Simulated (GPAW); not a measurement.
Consider zinc-blende (ZnSe)1-x(CdSe)x, x = 0.25.

```xyz
16
Lattice="0.0000 5.7635 5.7635 5.7635 0.0000 5.7635 5.7635 5.7635 0.0000" Properties=species:S:1:pos:R:3 pbc="T T T"
Zn   11.5159    5.7649    5.7651
Se    1.5084    1.3700    1.3706
Zn    2.8913    2.8942    0.0117
Se    4.3319    4.3295    1.4491
Zn    8.6312    5.7645    2.8938
Se    4.3842    1.3781    4.2578
Zn    5.7713    2.8987    2.9005
Se    7.2082    4.3342    4.3409
Cd    5.7669    8.6176    2.8842
Se    1.4425    4.4622    4.3176
Zn    8.6510    5.7698    8.6296
Se    4.2523    7.1382    4.3927
Cd    2.8952    2.8799    5.7679
Se    4.3350    4.4701    7.2152
Zn    5.7759    5.7843    5.7647
Se    7.1452    7.1576    7.2734
```

Absorber: atom 2, with 2 Zn at 2.46 Å, 1 Zn at 2.47 Å and 1 Cd at 2.60 Å (distorted tetrahedral). Method: GPAW, revPBE, excited-electron core hole (neutral cell), 16-atom cell with 8.2 Å between holes, 4×4×4 k points, dipole transitions, Gaussian full width 2.33 eV up to 4 eV, rising linearly to 3.5 eV at 25 eV.

Where do the maxima of the Se K edge fall?

Main maxima up to 28 eV above the zero (height): 3.4 eV (1.39), 6.6 eV (1.47), 15.0 eV (1.03) and 25.8 eV (1.07). A K edge sees empty p states on the absorber. 

The Se K spectrum (energy from the bottom of the conduction band, which holds the excited electron; intensity scaled to a mean of 1 over the first 20 eV):

```tsv
E (eV)	intensity
-2.0	0.00
-1.5	0.00
-1.0	0.01
-0.5	0.05
0.0	0.12
0.5	0.27
1.0	0.49
1.5	0.78
2.0	1.06
2.5	1.27
3.0	1.37
3.5	1.39
4.0	1.37
4.5	1.36
5.0	1.36
5.5	1.39
6.0	1.43
6.5	1.47
7.0	1.46
7.5	1.39
8.0	1.28
8.5	1.15
9.0	1.03
9.5	0.89
10.0	0.76
10.5	0.66
11.0	0.60
11.5	0.61
12.0	0.65
12.5	0.74
13.0	0.83
13.5	0.92
14.0	0.98
14.5	1.02
15.0	1.03
15.5	1.02
16.0	1.00
16.5	0.98
17.0	0.96
17.5	0.94
18.0	0.90
18.5	0.86
19.0	0.83
19.5	0.81
20.0	0.82
20.5	0.85
21.0	0.89
21.5	0.93
22.0	0.95
22.5	0.96
23.0	0.96
23.5	0.97
24.0	0.98
24.5	1.01
25.0	1.04
25.5	1.07
26.0	1.07
26.5	1.04
27.0	0.99
27.5	0.93
28.0	0.87
28.5	0.83
29.0	0.82
```

The script folds with a Gaussian, whereas the core hole's own line is a Lorentzian, so the onset is too steep and the first peak too high.

What the underlying runs cost (GPAW, revPBE, Zn3CdSe4, 16 atoms, k-mesh 3×3×3, cutoff 400 eV), all on 4 MPI ranks of Intel Xeon Platinum 8259CL at 2.50GHz (Skylake/Cascade Lake), shared host:

| run | spectrum's k-mesh | empty bands | core hole | wall time |
| --- | --- | --- | --- | --- |
| SCF | – | – | – | 96 s |
| core-level spectrum | 4×4×4 | 196 | XCH | 8.3 min |

[Banner, clock and machine lines of the logs are left out without a mark of their own.]

[Logs are printed without paths, hosts, clocks, repeated set-up lines and the standing remarks that a program may print on its own settings, such as how far it seeks lower states.]

[Hosts, paths, dates, database ids (printed as entryN), source tags and the programs' standing remarks are cut or masked in the printed files.]

[Lists of maxima count a maximum above −3 eV only where it reaches 4 % of the highest in the window and stands out from its surroundings by 2 % of it (1.5 % where it reaches 55 %); shoulders and weaker maxima are passed over, and of the rest the first, up to two pre-edge ones and the few strongest are named.]
